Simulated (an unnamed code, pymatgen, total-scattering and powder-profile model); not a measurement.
# SrV from bulk to particle

Space group Pm-3m (no. 221), a = 3.9230 Å.

```csv
site,atom,x,y,z
1b,Sr,1/2,1/2,1/2
1a,V,0,0,0
```

A made-up structure: cell and coordinates come from a PBEsol relaxation of a made-up starting structure.

The strongest bulk X-ray lines for comparison, Q = 2π/d in Å⁻¹: 1.602 (100), 2.265 (110), 2.774 (111), 3.203 (200), 3.581 (210), 3.923 (211), 4.530 (220), 5.065 (310), 5.548 (222), 5.993 (321), 6.795 (411+330), 7.163 (420), 7.512 (332), 7.846 (422).

Particles are cut from the crystal about its first atom and not relaxed, so they need not be stoichiometric, and a nominal size takes in whole layers of atoms alone. The x-ray intensity is calculated by the Debye equation, I(Q) = Σ fi fj sin(Qr)/(Qr), with B = 0.34 Å², in vacuum. Maxima above Q = 0.8 Å⁻¹ and a tenth of the highest that stand out by 2 % of it or more (shoulders and weak bumps aren't listed), 20 at most, are given as Q in Å⁻¹ (height with the highest as 100, FWHM above the lower neighbouring dip in Å⁻¹, a dash where overlap or the end of the range hides it). Those well below the first Bragg line are fringes of the particle's shape; in small particles that line itself broadens and may shift down.

A plate (diameter 32 Å, thickness along c 7 Å), Sr49V104, 153 atoms:

2.28 (100, 0.33), 3.22 (31, 0.20), 3.85 (37, 0.45), 4.53 (20, -), 5.07 (25, 0.23).

A plate (diameter 38.4 Å, thickness along c 8.4 Å), Sr207V152, 359 atoms:

1.62 (22, -), 2.26 (100, 0.24), 3.21 (27, 0.17), 3.91 (40, -), 4.54 (16, -), 5.07 (24, 0.18).

A plate (diameter 48 Å, thickness along c 10.5 Å), Sr363V240, 603 atoms:

1.61 (25, 0.17), 2.27 (100, 0.18), 3.21 (28, 0.13), 3.60 (16, -), 3.91 (37, -), 4.54 (16, -), 5.07 (23, 0.14).

Another particle, a sphere, gives: 2.26 (100, 0.28), 3.20 (22, 0.25), 3.92 (43, 0.28), 4.53 (16, 0.28), 5.06 (21, 0.27).

**Question.** How large is it?

Scherrer's relation in Q reads D ≈ 2π × 0.9/ΔQ. The narrowest strong maximum with a readable width, at 2.26 Å⁻¹ with ΔQ = 0.28 Å⁻¹, gives 20 Å. That is rough: merged lines widen a maximum, a width read above overlapping tails runs narrow, and for a sphere the mean column length is 3/4 of the diameter; in other shapes each line measures the size along its own normal. The particle was a sphere (diameter 24 Å), Sr123V136, 259 atoms.

Small-angle scattering of one of these particles (intensity per atom):

```csv
Q (Å⁻¹),I
0.020,3.51e+05
0.024,3.47e+05
0.029,3.41e+05
0.036,3.33e+05
0.043,3.21e+05
0.053,3.04e+05
0.064,2.8e+05
0.078,2.49e+05
0.094,2.08e+05
0.115,1.61e+05
0.139,1.11e+05
0.169,6.58e+04
0.205,3.52e+04
0.249,2.04e+04
0.303,1.24e+04
0.367,5.09e+03
0.446,2e+03
0.542,437
0.658,231
0.798,247
0.969,177
1.177,55
1.429,122
```

Q: What does the Guinier range give?

ln I against Q² below Q Rg ≈ 1.1 gives Rg = 13.5 Å (from the coordinates, 13.5 Å). It is the plate (diameter 38.4 Å, thickness along c 8.4 Å).

Measured cost of this study's runs, whether or not they are used above (SrV), all on 4 threads of Arm Neoverse V1, shared host:

| program | run | level | atoms | k-mesh | cutoff | wall time |
| --- | --- | --- | --- | --- | --- | --- |
| pymatgen | X-ray powder pattern | – | – | – | – | 1.4 s |
| unnamed code | cell relaxation | PBEsol, spin-polarised | 2 | 7×7×7 | 420 eV | 2 s |

[Logs are printed without paths, hosts, clocks, repeated set-up lines and the standing remarks that a program may print on its own settings, such as how far it seeks lower states.]

[A formula made up here can match a known compound.]
